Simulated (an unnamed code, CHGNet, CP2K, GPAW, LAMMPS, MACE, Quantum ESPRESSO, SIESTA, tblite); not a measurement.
# Glassy 85GeO2-7MgO-7K2O (mol %) (79 atoms) in GPAW, part 2 of 2

Wanted: GPAW inputs and outputs for glassy 85GeO2-7MgO-7K2O (mol %) (79 atoms), checked against a plane-wave reference.

Program: GPAW 26.7.0; the method stands at each step. Banners, paths, timers and routine set-up lines are dropped from the logs unmarked, and long logs keep their key lines alone; longer cuts are marked.

So far. Step 3 (PBE, plane waves 500 eV): The run ends at a pressure of -5.83 GPa, with forces up to 5.3 eV/Å. Step 4 (PBE, LCAO dzp, h 0.25 Å): Against the first run (38 %), the force difference from the reference is 47 %: the grid matters here.

## (5) PBE, LCAO sz(dzp), h 0.18 Å

Method: Kohn-Sham DFT, PBE, PAW, atomic orbitals (sz(dzp)).

The input, run.py:

```python
import numpy as np
from ase.io import read
from gpaw import GPAW, FermiDirac

atoms = read("structure.xyz")
atoms.calc = GPAW(
    mode="lcao",
    basis="sz(dzp)",
    h=0.18,
    xc="PBE",
    kpts={"size": (1, 1, 1), "gamma": True},
    occupations=FermiDirac(0.05),
    maxiter=200,
    symmetry={"point_group": False},
    txt="gpaw.txt",
)
energy = atoms.get_potential_energy(force_consistent=True)
forces = atoms.get_forces()
print(f"energy {energy:.6f} eV")
print("forces (eV/A)")
for i, (a, f) in enumerate(zip(atoms, forces)):
    print(f"{i:4d} {a.symbol:2s} {f[0]:10.5f} {f[1]:10.5f} {f[2]:10.5f}")
print(f"Fermi level {atoms.calc.get_fermi_level():.4f} eV")
for k in range(len(atoms.calc.get_ibz_k_points())):
    for s in range(atoms.calc.get_number_of_spins()):
        e = atoms.calc.get_eigenvalues(kpt=k, spin=s)
        n = np.searchsorted(e, atoms.calc.get_fermi_level())
        print(f"k {k} spin {s} levels about the Fermi level:", np.round(e[max(n - 6, 0):n], 4).tolist(), "|", np.round(e[n:n + 6], 4).tolist())
```

The input, structure.xyz:

```xyz
79
Lattice="10.74457 0.00000 0.00000 0.00000 10.74457 0.00000 0.00000 0.00000 10.74457" Properties=species:S:1:pos:R:3 pbc="T T T"
[... 79 atom lines left out: the same atoms as in the first run ...]
```

On the command line:

```
$ OMP_NUM_THREADS=1 python run.py > output.txt
```

The program printed:

```text
energy -371.977149 eV
forces (eV/A)
   0 Ge   -2.46384    1.95735    1.50208
   1 Ge   -1.77075    4.19562   -1.83545
   2 Ge    0.12985    1.27777    1.37968
   3 Ge   -1.46591   -0.91886    2.91923
   4 Ge    3.85958   -1.67611   -0.38902
   5 Ge   -2.83148    0.21753    0.14326
   6 Ge   -0.24858    0.36482   -2.06723
   7 Ge    3.66002   -2.29466    0.73584
   8 Ge   -0.99248   -1.14720    0.12779
   9 Ge    1.40380    0.57398    1.37127
  10 Ge    2.13320   -0.40014    1.01417
  11 Ge    1.30772   -3.38924   -0.17525
[...]
74 O     1.61784   -0.89672    0.09016
  75 O     2.44825    1.68504   -0.09149
  76 O     0.65543    0.13608    0.15749
  77 O     0.17575    0.28172    3.49818
  78 O    -0.39947    2.66265   -1.28420
Fermi level 3.7376 eV
k 0 spin 0 levels about the Fermi level: [3.1858, 3.2116, 3.3199, 3.3849, 3.524, 3.5429] | [3.9037, 5.3605, 5.7014, 6.0548, 6.3006, 6.3713]
```

gpaw.txt:

```text
Input parameters:
  mode=LCAO(),
  basis={'default': 'sz(dzp)'},
  h=0.18,
  kpts=MonkhorstPack(size=(1, 1, 1), gamma=True),
  maxiter=200,
  occupations=Occupations(name='fermi-dirac', width=0.05, fixmagmom=False),
  symmetry=Symmetry(point_group=False),
  xc=XC(name='PBE')
[... lines left out ...]
  Fermi-Dirac:
[... lines left out ...]
convergence criteria:
- Maximum [total energy] change in last 3 cyles: 0.0005 eV / valence electron
[... lines left out ...]
Converged in 21 steps
[... lines left out ...]
  Free energy:    -371.977149
[... lines left out ...]
Fermi level: 3.738
[... lines left out ...]
|          0 |       -71.672 |     2.000 |
|        ... |               |           |
|        216 |         2.953 |     2.000 |
|        217 |         3.076 |     2.000 |
[...]
|        231 |         6.777 |     0.000 |
|        ... |               |           |
|        272 |        11.723 |     0.000 |
Gap: 0.361 eV
Transition (v -> c):
  (s=0, k=0, n=223, [0.00, 0.00, 0.00]) -> (s=0, k=0, n=224, [0.00, 0.00, 0.00])
No difference between direct/indirect transitions
```

Against the reference:

```yaml
r_m_s_force_component: 1.575 eV/Å
r_m_s_difference_of_force_components: 584.6 meV/Å
longest_difference_of_force_vectors: 2428 meV/Å
force_difference_over_r_m_s_force: 49.43 %
slope_of_forces_against_the_reference_s: 1.264
correlation_of_force_components: 0.9496
spacing_of_highest_filled_and_lowest_empty_level: 0.3608 eV
gap_difference: -0.6646 eV
```

This is a coarse setting, run to see what it loses.

Against the first run (38 %), the force difference from the reference is 49 % (21 SCF steps against 11), with 340 basis functions against 1063: the smaller basis costs accuracy.

## (6) PBE, LCAO szp(dzp), h 0.18 Å

Method: Kohn-Sham DFT, PBE, PAW, atomic orbitals (szp(dzp)).

Edit run.py of step 5 so:

```diff
@@ -7,3 +7,3 @@
     mode="lcao",
-    basis="sz(dzp)",
+    basis="szp(dzp)",
     h=0.18,
```

structure.xyz is that of step 5.

The program printed:

```text
energy -408.213479 eV
forces (eV/A)
   0 Ge   -2.37138    1.59628    1.71018
   1 Ge   -1.30490    4.82952   -2.30057
   2 Ge    0.10656    1.53765    1.31165
   3 Ge   -1.72477   -1.54806    2.98941
   4 Ge    4.14480   -1.10697   -0.13202
   5 Ge   -2.79264    0.55451   -0.08172
   6 Ge   -0.36607    0.07865   -1.89247
   7 Ge    3.74846   -2.47540    0.78437
   8 Ge   -1.21306   -1.33494    0.16019
   9 Ge    1.81195    0.24576    1.10088
  10 Ge    1.41082   -1.31184    0.87614
  11 Ge    1.32804   -3.61645   -0.04081
[...]
74 O     1.52051   -1.01818    0.16653
  75 O     2.79481    1.82745   -0.07803
  76 O     0.96134    0.34387    0.08910
  77 O     0.47015    0.22441    3.49720
  78 O    -0.65476    2.73536   -1.36622
Fermi level 3.6023 eV
k 0 spin 0 levels about the Fermi level: [2.8073, 2.897, 3.0044, 3.0577, 3.2987, 3.3132] | [3.863, 5.2196, 5.5721, 5.9845, 6.1279, 6.3167]
```

gpaw.txt:

```text
Input parameters:
  mode=LCAO(),
  basis={'default': 'szp(dzp)'},
  h=0.18,
  kpts=MonkhorstPack(size=(1, 1, 1), gamma=True),
  maxiter=200,
  occupations=Occupations(name='fermi-dirac', width=0.05, fixmagmom=False),
  symmetry=Symmetry(point_group=False),
  xc=XC(name='PBE')
[... lines left out ...]
  Fermi-Dirac:
[... lines left out ...]
convergence criteria:
- Maximum [total energy] change in last 3 cyles: 0.0005 eV / valence electron
[... lines left out ...]
Converged in 14 steps
[... lines left out ...]
  Free energy:    -408.213479
[... lines left out ...]
Fermi level: 3.602
[... lines left out ...]
|          0 |       -72.144 |     2.000 |
|        ... |               |           |
|        216 |         2.589 |     2.000 |
|        217 |         2.698 |     2.000 |
[...]
|        231 |         6.677 |     0.000 |
|        ... |               |           |
|        272 |        11.043 |     0.000 |
Gap: 0.550 eV
Transition (v -> c):
  (s=0, k=0, n=223, [0.00, 0.00, 0.00]) -> (s=0, k=0, n=224, [0.00, 0.00, 0.00])
No difference between direct/indirect transitions
```

Numbers from this run, and their distance from the reference:

```yaml
r_m_s_force_component: 1.608 eV/Å
r_m_s_difference_of_force_components: 513.6 meV/Å
longest_difference_of_force_vectors: 1718 meV/Å
force_difference_over_r_m_s_force: 43.43 %
slope_of_forces_against_the_reference_s: 1.33
correlation_of_force_components: 0.9782
spacing_of_highest_filled_and_lowest_empty_level: 0.5498 eV
gap_difference: -0.4756 eV
```

This is a coarse setting, run to see what it loses.

Against the first run (38 %), the force difference from the reference is 43 %, with 723 basis functions against 1063: the smaller basis costs accuracy.

## (7) The ladder

Differences are against the plane-wave reference, forces as r.m.s. over components; share is that over the reference's r.m.s. force, slope the least-squares factor from reference forces to these. Total energies of different programs have different zeros and aren't compared.

```tsv
run	Δ force, r.m.s. (meV/Å)	share (%)	slope	Δ pressure (GPa)	Δ gap (eV)	cores
reference	-	-	-	-	-	4
GPAW PBE, LCAO dzp, h 0.18 Å	455	38.5	1.280	-	-0.291	1
GPAW PBE, plane waves 500 eV	243	20.5	1.150	-10.3	-0.0406	2
GPAW PBE, LCAO dzp, h 0.25 Å (coarse)	556	47.0	1.315	-	-0.296	1
GPAW PBE, LCAO sz(dzp), h 0.18 Å (coarse)	585	49.4	1.264	-	-0.665	1
GPAW PBE, LCAO szp(dzp), h 0.18 Å (coarse)	514	43.4	1.330	-	-0.476	1
```

Rows marked coarse were listed beforehand as settings not expected to be converged; some can still land near the reference.

Within one program, basis, potentials and functional, energies share a zero. Each run against its twin at the usual cutoff or grid and solver:

```tsv
run	twin	Δ energy (meV/atom)	Δ force, r.m.s. (meV/Å)
GPAW PBE, LCAO dzp, h 0.25 Å	LCAO dzp, h 0.18 Å	324	237
```

## (8) What came out

```yaml
nearest_in_forces: GPAW PBE, plane waves 500 eV, 21 %
```

PBE on plane waves or a grid with other potentials, cutoffs or grids, coarse settings apart, differs from the reference by 21 % (GPAW PBE, plane waves 500 eV) of the r.m.s. force; potentials, valence shells or grid differ, and the table alone doesn't part them. The PBE run in local orbitals, coarse settings apart, differs by 38 % (GPAW PBE, LCAO dzp, h 0.18 Å); basis, grid and potentials can all enter. Runs with settings chosen to be coarse differ by 43 % (GPAW PBE, LCAO szp(dzp), h 0.18 Å) to 49 % (GPAW PBE, LCAO sz(dzp), h 0.18 Å), their programs' other errors included. Of the electronic-structure runs, GPAW PBE, plane waves 500 eV comes nearest, at 21 %; its pressure misses by -10.3 GPa. GPAW PBE, LCAO szp(dzp), h 0.18 Å stiffens the forces by a factor of 1.33 while following their directions (correlation 0.978); the slopes of the 5 GPAW runs lie between 1.15 and 1.33. At the same functional, gaps differ from the reference's 1.03 eV by between -0.66 and -0.04 eV. In pressure, GPAW PBE, plane waves 500 eV misses by -10.3 GPa, at the same functional. The potentials hold different valence shells: 662 electrons in the reference, 448 in GPAW; this bears on differences. GPAW's setups keep the filled d shell of Ge in the core. The reference's pressure holds the uncorrected Pulay stress of its 60 Ry basis, so small pressure differences, and their order, may be the reference's own error. The quench rate of 20 K/ps is many orders above laboratory rates, so the cell is likely richer in defects and strain than a real sample. The network of bonds at the start is that of the classical potential that made the cell, and needn't be the one that DFT or experiment would give. The electronic-structure runs sample only Γ, in a cell whose shortest periodic width is 11 Å.

[Also dropped from logs without a mark: logging warnings of Python, and SIESTA's first energy breakdown and zero terms.]

[Logs are printed without paths, hosts, clocks, repeated set-up lines and the standing remarks that a program may print on its own settings, such as how far it seeks lower states.]

[Hosts, paths, dates, database ids (printed as entryN), source tags and the programs' standing remarks are cut or masked in the printed files.]

[This study's Quantum ESPRESSO runs used version 7.5.]
